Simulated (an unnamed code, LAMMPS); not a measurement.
# A ladder of settings on glassy 73SiO2-23BaO-4TiO2 (mol %) (72 atoms), part 2 of 3

One fixed geometry of glassy 73SiO2-23BaO-4TiO2 (mol %) (72 atoms) is solved on a ladder of settings. A setting counts as converged where the r.m.s. difference of forces stays under 1 % of the r.m.s. force.

unnamed code; Kohn-Sham DFT, PBE, PAW (set soft_2), plane waves.

The cell: 19 Si, 6 Ba, 1 Ti and 46 O. The quench rate of 8 K/ps is orders of magnitude faster than experiment. The starting topology of bonds comes from the classical model. Sampling is at Γ alone, for a cell whose shortest periodic width is 10 Å. Spin–orbit coupling is left out.

So far. Step 4 (Cutoff 300 eV): Forces differ from the reference by 22 meV/Å r.m.s., 1.7 % of their size, over a tolerance of 1 %; the energy by +283 meV/atom, the pressure by -0.061 GPa and the gap by -0.030 eV. The setting is coarser than the default on purpose.

### 5. Support functions low

The cell is solved in localised support functions.

This step: Kohn-Sham DFT, PBE, PAW (set soft_2), localised support functions (low) (unnamed code).

The input, input.yaml:

```yaml
crystal:
  lattice:
    - [10.30279, 0.0, 0.0]
    - [0.0, 10.30279, 0.0]
    - [0.0, 0.0, 10.30279]
  atoms:
    [... the 72 atom lines of step 3 ...]
kpoints:
  mp_grid: { grid: [1, 1, 1] }
hamiltonian:
  xc: pbe
scf:
  occupations: { method: gaussian, width: 0.05 }
  eigensolver: { kind: { support_functions: { accuracy: low } } }
  max_iter: 150
output:
  forces: true
  stress: true
  populations: true
  dos:
    method: { smearing: { sigma: 0.08 } }
    de: 0.1
    projected: { site_lists: { Ba: [Ba], O: [O], Si: [Si], Ti: [Ti] } }
  eigenvalues: true
```

Command:

```sh
$ dft run input.yaml --threads 4 --pin off --max-ram 8192MiB --backend cpu --events-out ev --progress --plain --runs-dir out
```

Numbers of over 12 decimals in the logs are rounded to 6 here.

The program printed:

```text
Warning: scf.eigensolver.kind.support_functions: disabling space-group detection — the functions' gradient is summed over unrotated k-points, so no spatial operation reduces the k-mesh or symmetrises the density; time reversal is kept, so that k and −k are solved as one point where they differ and the mesh holds both, and exact exchange and, on two spinor components, a DFT+U term hold to it where the run has them: [...]
settings of this run that can trade accuracy for cost: scf.eigensolver.kind.support_functions; scf.eigensolver.kind.support_functions.accuracy: low [...]
[...]
Crystal: 72 atoms, lattice volume = 1093.615 Å³
Basis set: ecut = 420 eV, 21367 PW (Γ), exchange–correlation on 150×150×150 points (8 copies of the dense FFT grid, shifted against one another)
Bands: 255, of which v1, the nominal top of the filled ones, is band 212 counted from 1 (211 counted from 0)
Symmetry: 1 space group operations
k-points: 1
[...]
SCF iter   1: F=—  HF=-76461.316865 eV  |F-HF|=—  |Δ(HF+E_count)|=         —  Δρ=9.57e-2  dr2=1.38e2  ethr=1.00e-1
[...]
SCF iter  13: F=—  HF=-76462.641869 eV  |F-HF|=—  |Δ(HF+E_count)|=   3.92e-3  Δρ=5.91e-5  dr2=5.95e-5  ethr=4.79e-8  κ⁻¹=1.8e-5(r=7)
SCF iter  14: F=-76462.644811 eV  HF=-76462.644816 eV  |F-HF|=5.12e-6  |Δ(HF+E_count)|=   2.95e-3  Δρ=2.83e-5  dr2=1.35e-5  ethr=1.40e-8
SCF 1 converged in 14 iterations: F = -76462.678021 eV  dr2 = 1.35e-5
[...]
output.dos: on the support functions the solved levels are converged up to 4.450 eV from the Fermi level, so that the curves end at 3.914 eV, below the run's highest bands: a larger scf.n_extra_bands or scf.max_iter (beside forces or a stress its default or more) can extend them
SCF converged after 14 iterations
Stability not checked: this state was not tested for a lower state beside it, because the mixer in use, unlike msr1, does not test its closes by its own steps (another_mixer; see scf.mixing.algorithm and scf.lower_state_search)
Free energy (F): -76462.678021 eV
[...]
Internal energy: -76462.678021 eV  (E = F + TS)
E sigma→0 (E₀):  -76462.678021 eV
Fermi energy:    6.252065 eV
[...]
Σ components = -76462.678021   (vs F -76462.678021, Δ=0.00e0)
--- Forces (eV/Å), atoms counted from 1 ---
  atom   1  Si     1.19444569    -0.67709050     0.97497897
  atom   2  Si    -4.13538466    -1.63797586     1.37886690
  atom   3  Si    -4.41392226    -1.69877552    -1.69431680
  atom   4  Si    -0.71056156    -1.13445899     0.96656946
[...]
atom  72  O      1.79182812    -0.53397838    -0.27168327
  max |Σ_I F_I| component: 3.76e-3 eV/Å
--- Stress (GPa, compression-positive) ---
        4.456351      -0.063838       1.490621
       -0.063838       6.248004      -1.817976
        1.490620      -1.817980       5.707829
  P = ⅓ Tr σ = 5.4707 GPa (54.707 kbar)
--- Band table (eV) ---
[...]
--- Löwdin populations: 72 sites ---
  site symbol       q [e]
     0     Si      2.3910
     1     Si      2.3145
     2     Si      2.3041
[...]
71      O      6.8229
  spilling = 0.013443 (of n_electrons = 424.000000)
[...]
```

The job ended after 5.4 min (4 threads of Arm Neoverse N1, shared host; peak memory 2.6 GiB).

The program notes that the band table was not solved further than the SCF left it and it switched symmetry off.

Keys that differ from the reference: support_functions.accuracy = "low" and scf.max_iter = 150.

Forces differ from the reference by 1.3 meV/Å r.m.s., 0.097 % of their size, well within a tolerance of 1 %; the energy by -4.9 meV/atom. It took 5.4 min and 14 cycles; the reference's time can't be set against it, since the two runs asked for unlike analyses.

### 6. Functional LDA

LDA has no gradient correction and tends to overbind.

This step: Kohn-Sham DFT, LDA, PAW (set soft_2), plane waves (unnamed code).

input.yaml, the sections that differ from step 5:

```yaml
hamiltonian:
  xc: lda
scf:
  occupations: { method: gaussian, width: 0.05 }
output:
  forces: true
  stress: true
  populations: intrinsic
  dos:
    method: { smearing: { sigma: 0.15 } }
    de: 0.1
    projected: { site_lists: { Ba: [Ba], O: [O], Si: [Si], Ti: [Ti] } }
  eigenvalues: true
# crystal, kpoints: as in step 5
```

The program printed:

```text
[...]
Crystal: 72 atoms, lattice volume = 1093.615 Å³
Basis set: ecut = 420 eV, 21367 PW (Γ)
Bands: 284, of which v1, the nominal top of the filled ones, is band 212 counted from 1 (211 counted from 0)
Symmetry: 1 space group operations
[...]
k-points: 1
[...]
SCF iter   1: F=—  HF=-74321.068430 eV  |F-HF|=—  |Δ(HF+E_count)|=         —  Δρ=1.31e-2  dr2=1.78e0  ethr=1.77e-3  ⟨swp⟩=7.0  Hψ=1468  notcnv=0  defer=43
[...]
SCF iter  10: F=—  HF=-74320.584327 eV  |F-HF|=—  |Δ(HF+E_count)|=   1.47e-7  Δρ=3.76e-6  dr2=1.64e-7  ethr=2.36e-11  ⟨swp⟩=21.0  Hψ=2034  notcnv=0
SCF iter  11: F=-74320.584327 eV  HF=-74320.584327 eV  |F-HF|=5.44e-9  |Δ(HF+E_count)|=   2.32e-8  Δρ=1.06e-6  dr2=1.53e-8  ethr=2.36e-11  ⟨swp⟩=5.0  Hψ=1013  notcnv=0
SCF 1 converged in 11 iterations: F = -74320.584327 eV  dr2 = 1.53e-8
[...]
SCF converged after 11 iterations
Free energy (F): -74320.584327 eV
[...]
Internal energy: -74320.584327 eV  (E = F + TS)
E sigma→0 (E₀):  -74320.584327 eV
Fermi energy:    5.767492 eV
[...]
Σ components = -74320.584327   (vs F -74320.584327, Δ=0.00e0)
--- Forces (eV/Å), atoms counted from 1 ---
  atom   1  Si     1.07961639    -0.62430131     0.90944950
  atom   2  Si    -4.07227108    -1.55427492     1.30193328
  atom   3  Si    -4.38548658    -1.74472256    -1.66726741
  atom   4  Si    -0.72771572    -1.11828251     0.91742343
[...]
atom  72  O      1.56499045    -0.00733895    -0.32229348
  max |Σ_I F_I| component: 1.21e-4 eV/Å
--- Stress (GPa, compression-positive) ---
       -2.163313      -0.120031       1.376424
       -0.120031      -0.226743      -1.728506
        1.376424      -1.728506      -0.842101
  P = ⅓ Tr σ = -1.0774 GPa (-10.774 kbar)
--- Band table (eV) ---
[...]
--- intrinsic populations: 72 sites ---
  site symbol       q [e]
     0     Si      2.4536
     1     Si      2.3777
     2     Si      2.3663
[...]
71      O      6.9060
  spilling = 0.000000 (of n_electrons = 424.000000)
```

Elapsed: 34 s, on 4 threads; peak memory 1.2 GiB.

Forces differ from the reference by 172 meV/Å r.m.s., 13 % of their size; the pressure by -6.5 GPa and the gap by -0.18 eV.

### 7. Charge -1 (smearing 0.025 eV, spin polarised)

One electron is added with the atoms held, which probes the frontier levels; spin is allowed. Besides, the occupations change to fermi-dirac smearing of 0.025 eV.

This step: Kohn-Sham DFT, PBE, PAW (set soft_2), plane waves (unnamed code).

input.yaml, the sections that differ from step 6:

```yaml
total_charge: -1
hamiltonian:
  xc: pbe
scf:
  occupations: { method: fermi_dirac, width: 0.025 }
output:
  forces: true
  stress: true
  populations: true
  dos:
    method: { smearing: { sigma: 0.1 } }
    de: 0.1
    projected: { site_lists: { Ba: [Ba], O: [O], Si: [Si], Ti: [Ti] } }
  eigenvalues: true
  write_density: true
  write_potential: true
  volumetric_format: npy
magnetization:
  spin_polarized: true
# crystal, kpoints: as in step 6
```

The program printed:

```text
band count auto-derived: 286 (N_el = 425.0; filled up to band 213; 285 by the electrons, moments and atoms)
[...]
Crystal: 72 atoms, lattice volume = 1093.615 Å³
Basis set: ecut = 420 eV, 21367 PW (Γ), exchange–correlation on 144×144×144 points (8 copies of the dense FFT grid, shifted against one another)
Bands: 286, of which v1, the nominal top of the filled ones, is band 213 counted from 1 (212 counted from 0)
Symmetry: 1 space group operations
[...]
k-points: 1
[...]
SCF iter   1: F=—  HF=-76502.358224 eV  |F-HF|=—  |Δ(HF+E_count)|=         —  Δρ=4.35e-2 (↑4.35e-2 ↓4.35e-2)  dr2=1.67e2  dr2_m=0.00e0  M=0.000 μB ∫|m|=0.000 μB  β_m=0.30  ethr=3.10e-3  ⟨swp⟩=8.0  Hψ=1606  notcnv=0  defer=60
[...]
spin=Collinear: Resta preconditioning applied to the charge; magnetization (m = ρ↑ − ρ↓) channel mixes plain (no charge-response kernel on spin).
SCF iter   2: F=—  HF=-76474.779984 eV  |F-HF|=—  |Δ(HF+E_count)|=    2.76e1  Δρ=2.55e-2 (↑2.55e-2 ↓2.55e-2)  dr2=6.35e1  dr2_m=0.00e0  M=0.000 μB ∫|m|=0.000 μB  β_m=0.48  ethr=3.10e-3  ⟨swp⟩=3.0  Hψ=545  notcnv=0  defer=66
SCF iter   3: F=—  HF=-76458.077254 eV  |F-HF|=—  |Δ(HF+E_count)|=    1.67e1  Δρ=1.33e-2 (↑1.33e-2 ↓1.33e-2)  dr2=1.37e1  dr2_m=0.00e0  M=0.000 μB ∫|m|=0.000 μB  β_m=0.51  ethr=3.10e-3  ⟨swp⟩=4.0  Hψ=566  notcnv=0  defer=61
[...]
SCF iter  17: F=—  HF=-76454.224003 eV  |F-HF|=—  |Δ(HF+E_count)|=   2.94e-6  Δρ=3.70e-6 (↑3.70e-6 ↓3.70e-6)  dr2=7.64e-7  dr2_m=0.00e0  M=0.000 μB ∫|m|=0.000 μB  β_m=0.75  ethr=7.77e-10  ⟨swp⟩=3.0  Hψ=431  notcnv=0  defer=69
SCF iter  18: F=-76454.224003 eV  HF=-76454.224003 eV  |F-HF|=1.47e-8  |Δ(HF+E_count)|=   3.01e-7  Δρ=1.06e-6 (↑1.06e-6 ↓1.06e-6)  dr2=6.36e-8  dr2_m=0.00e0  M=0.000 μB ∫|m|=0.000 μB  ethr=2.35e-11  ⟨swp⟩=22.0  Hψ=3092  notcnv=0
SCF 1 converged in 18 iterations: F = -76454.224003 eV  dr2 = 6.36e-8
[...]
SCF converged after 18 iterations
Magnetization: 0.0000 μB (212.5000 up, 212.5000 down)
Absolute magnetization: 0.0000 μB (∫|ρ↑−ρ↓|)
[...]
Per-site moments (μB) at R_I (Å): [(0.0, 0.642274), (0.0, 0.613376), (0.0, 0.650990), (0.0, 0.645310), (0.0, 0.654584), (0.0, 0.638049), (0.0, 0.653518), (0.0, 0.627114), [...]
Free energy (F): -76454.224003 eV
[...]
Internal energy: -76454.189346 eV  (E = F + TS)
E sigma→0 (E₀):  -76454.206675 eV
Entropy (-TS):   -0.034657 eV (-0.481 meV/atom)
Fermi energy:    8.126726 eV
[...]
Σ components = -76454.224003   (vs F -76454.224003, Δ=0.00e0)
--- Forces (eV/Å), atoms counted from 1 ---
  atom   1  Si     1.15359446    -0.71736720     0.87047877
  atom   2  Si    -4.23691274    -1.71341415     1.59514196
  atom   3  Si    -4.34678497    -1.52305994    -1.73915221
  atom   4  Si    -0.52767456    -1.03167713     0.90378103
[...]
atom  72  O      1.77658817    -0.49224277    -0.28724030
  max |Σ_I F_I| component: 1.56e-4 eV/Å
--- Stress (GPa, compression-positive) ---
        4.808679      -0.085136       1.501139
       -0.085136       6.379411      -1.761492
        1.501138      -1.761495       5.963510
  P = ⅓ Tr σ = 5.7172 GPa (57.172 kbar)
--- Band table (eV) ---
[...]
--- Löwdin populations: 72 sites ---
  site symbol       q [e]    m [muB]
     0     Si      2.3967     0.0000
     1     Si      2.3373     0.0000
     2     Si      2.3166     0.0000
[...]
71      O      6.8248     0.0000
  spilling = 0.013621 (of n_electrons = 425.000000)
```

Wall time 68 s (4 threads); peak memory 1.9 GiB.

The program notes that spin was on with no starting moments.

Keys that differ from the reference: magnetization.spin_polarized = true, scf.occupations.method = "fermi_dirac", scf.occupations.width = 0.025 and total_charge = -1.

Forces differ from the reference by 90 meV/Å r.m.s., 6.8 % of their size. It took 1.9 times the reference's time (shared host, so rough). The charged cell sits on a uniform background, and 2 levels, counted over both spins, are partly filled, with a moment of 0.00 μB; smearing, self-interaction or a start without moments can each leave the charge so.

Read from the output:

- free energy: -76454.2240 eV
- free energy per atom: -1061.8642 eV/atom
- SCF cycles: 18
- pressure: 5.717 GPa
- r.m.s. force component: 1.29 eV/Å
- longest force: 5.044 eV/Å
- Fermi energy: 8.127 eV
- levels partly filled by over 2 per cent: 2
- spilling of the projection: 0.01362

Length of the force by element and coordination:

```csv
element,coordination,atoms,mean length of the force (eV/Å),spread,least,most
Ba,all,6,0.628,0.317,0.298,1.29
Ba,5,3,0.767,0.376,0.409,1.29
Ba,6,3,0.489,0.144,0.298,0.646
O,all,46,1.89,0.985,0.475,5.04
O,2,29,1.60,0.850,0.475,4.33
O,3,13,2.45,1.13,1.13,5.04
O,4,4,2.12,0.332,1.59,2.44
Si,all,19,2.38,1.40,0.538,4.92
Ti,all,1,1.66,0,1.66,1.66
```

Löwdin charges by element and coordination (they lack the spilled electrons, 0.080 e an atom on average):

```
element  coordination  atoms  mean charge (e)  spread   least    most
     Ba           all      6             1.77  0.0114    1.75    1.79
     Ba             5      3             1.77  0.0143    1.75    1.79
     Ba             6      3             1.77  0.0072    1.76    1.78
      O           all     46           -0.861  0.0972   -1.07  -0.725
      O             2     29           -0.809  0.0425  -0.985  -0.725
      O             3     13           -0.922  0.0985   -1.07  -0.799
      O             4      4            -1.04  0.0159   -1.06   -1.02
     Si           all     19             1.71  0.0449    1.60    1.78
     Ti           all      1             1.25       0    1.25    1.25
```

Density of states as counts of states in windows of 1 eV (from the Fermi level), total and the larger projections:

```
from (eV)  to (eV)  total up  total down   O p  Si p
      -14      -13       4.2         4.2   5.5   0.5
      -13      -12       5.0         5.0   6.8   0.8
      -12      -11       5.9         5.9   8.5   1.5
      -11      -10      11.5        11.5  17.6   4.4
      -10       -9       5.1         5.1   7.8   1.8
       -9       -8      12.7        12.7  20.5   2.5
       -8       -7      25.5        25.5  44.4   2.9
       -7       -6      25.0        25.0  45.5   1.5
       -6       -5      23.8        23.8  44.3   1.0
       -5       -4      17.3        17.3  32.6   0.5
       -4       -3       1.3         1.3   2.4   0.0
       -3       -1       0.0         0.0   0.0   0.0
       -1        0       0.6         0.6   0.0   0.1
        0        1       2.7         2.7   0.4   0.5
        1        2      12.8        12.8   1.5   2.5
        2        3      15.4        15.4   2.0   4.1
        3        4      15.0        15.0   2.0   6.4
        4        5      19.5        19.5   3.0  11.4
```

Between -26 and -14 eV lie 130 more states.

The stored curve holds about 405 of the 425 electrons; the rest, give or take the few that broadening carries across the Fermi level, lie in deeper levels below its range.

The levels nearest the highest filled one (over half full), pooled over k-points and spins:

| level less the highest filled one (eV) | occupation |
| --- | --- |
| -0.394 | 1 |
| -0.394 | 1 |
| -0.252 | 1 |
| -0.252 | 1 |
| 0 | 1 |
| 0 | 1 |
| 3.78 | 0.5 |
| 3.78 | 0.5 |
| 4.67 | 0 |
| 4.67 | 0 |
| 4.73 | 0 |
| 4.73 | 0 |

Electrostatic potential energy in the bc plane at fractional x = 0.401, with atoms of Si and Ba and O within 0.2 Å of it. With pseudopotentials it is smooth inside the atoms' cores, unlike the true potential.

Ten even steps from '0' (-39 eV) to '9' (11 eV), each cell a mean:
```
01699999999999999999999999983
45899999999999999999999999986
13799999999999999999999999851
00589998888899999999999975620
01689987656789998889999721330
46899864212578973148999832575
88999851000368950017999999998
99999741000368973148999999999
89999863112578987667899999998
77889886556789987546899999876
35789998888899987666447998643
13689999999999998884003897411
13689999999999999996215987411
35789999999999999999889988632
78899999999999999999999998876
99999999999999999999999999998
79999999998789999999999999986
15999999988789999999999999940
04899999864468999999999999940
45678656610027999953699999985
63368635500016899710289999998
75578888731157999831489999998
55789999876789999988999999998
01699999999999999999999999994
```
Columns run along b (10.3 Å; values clipped at the 3rd and 97th percentile), rows up along c (10.3 Å). Atoms in or near the plane, at fractional coordinates: Si at (0.00, 0.84), Si at (0.36, 0.15), Ba at (0.31, 0.70), O at (0.72, 0.50), O at (0.66, 0.13), O at (0.59, 0.72), O at (0.99, 0.24).

Valence density in the bc plane at fractional x = 0.401, with atoms of Si and Ba and O within 0.2 Å of it. It is the smooth field of the valence electrons, not physical close to the nuclei.

Values in e/Å³, 13 rows by 16 columns, each cell a mean:
```
3.5 0.9 0.1 0.0 0.0 0.0 0.0 0.0 0.0 0.0 0.0 0.0 0.0 0.0 0.1 1.3
0.4 0.3 0.1 0.0 0.0 0.0 0.0 0.0 0.0 0.1 0.0 0.0 0.1 0.5 0.6 0.4
0.3 0.6 0.3 0.2 0.5 0.6 0.2 0.1 0.3 1.1 0.5 0.1 0.4 3.1 2.7 0.5
0.2 0.3 0.2 0.6 1.1 1.0 0.8 0.2 1.4 5.6 2.0 0.1 0.2 0.8 0.7 0.2
0.1 0.1 0.1 0.5 1.1 1.1 0.7 0.1 0.4 1.2 0.6 0.2 0.1 0.1 0.1 0.1
0.7 0.2 0.0 0.1 0.2 0.2 0.1 0.1 0.1 0.2 0.7 1.6 0.7 0.1 0.3 0.8
1.3 0.4 0.0 0.0 0.0 0.0 0.0 0.1 0.1 0.1 1.1 5.1 2.2 0.2 0.8 1.3
0.7 0.2 0.0 0.0 0.0 0.0 0.1 0.0 0.0 0.0 0.2 0.6 0.3 0.1 0.3 0.8
0.3 0.1 0.0 0.0 0.0 0.2 0.5 0.2 0.0 0.0 0.0 0.0 0.0 0.0 0.1 0.4
3.4 0.4 0.1 0.1 0.1 0.5 1.0 0.4 0.0 0.0 0.1 0.1 0.0 0.1 0.5 3.9
2.0 0.4 0.5 1.6 0.9 0.3 0.3 0.2 0.1 0.5 2.2 1.2 0.1 0.0 0.3 2.1
0.4 0.3 0.5 1.2 0.7 0.3 0.3 0.3 0.2 0.8 4.2 2.2 0.2 0.0 0.1 0.2
3.5 1.0 0.1 0.1 0.1 0.2 0.2 0.1 0.1 0.2 0.4 0.2 0.0 0.0 0.1 1.2
```
Columns run along b (10.3 Å), rows up along c (10.3 Å). Atoms in or near the plane, at fractional coordinates: Si at (0.00, 0.84), Si at (0.36, 0.15), Ba at (0.31, 0.70), O at (0.72, 0.50), O at (0.66, 0.13), O at (0.59, 0.72), O at (0.99, 0.24).

### 8. A changed input

The input is spoilt on purpose; the run shows how that looks.

input.yaml, the sections that differ from step 7:

```yaml
scf:
  occupations: { method: gaussian, width: 0.05 }
  max_iter: 50
output:
  forces: true
magnetization:
  spin_polarized: "yes please"
# crystal, kpoints, hamiltonian: as in step 7
# total_charge: removed
```

The program printed:

```text
Error: YAML parse error: error: line 89 column 19: invalid boolean (strict mode expects true/false)
  --> <input>:89:19
   |
87 |   forces: true
88 | magnetization:
89 |   spin_polarized: "yes please"
   |                   ^ invalid boolean (strict mode expects true/false)
```

Run time: 0.05 s. Hardware: 4 threads; peak memory 0.021 GiB.

The run ended with an error.

The program's message: “Error: YAML parse error: error: line 89 column 19: invalid boolean (strict mode expects true/false)”

The fault in the input: a value that the key doesn't take (magnetization.spin_polarized = "yes please"). The fix is to take out magnetization.spin_polarized.

[end of part 2 of 3]

[Logs are printed without paths, hosts, clocks, repeated set-up lines and the standing remarks that a program may print on its own settings, such as how far it seeks lower states.]

[Hosts, paths, dates, database ids (printed as entryN), source tags and the programs' standing remarks are cut or masked in the printed files.]
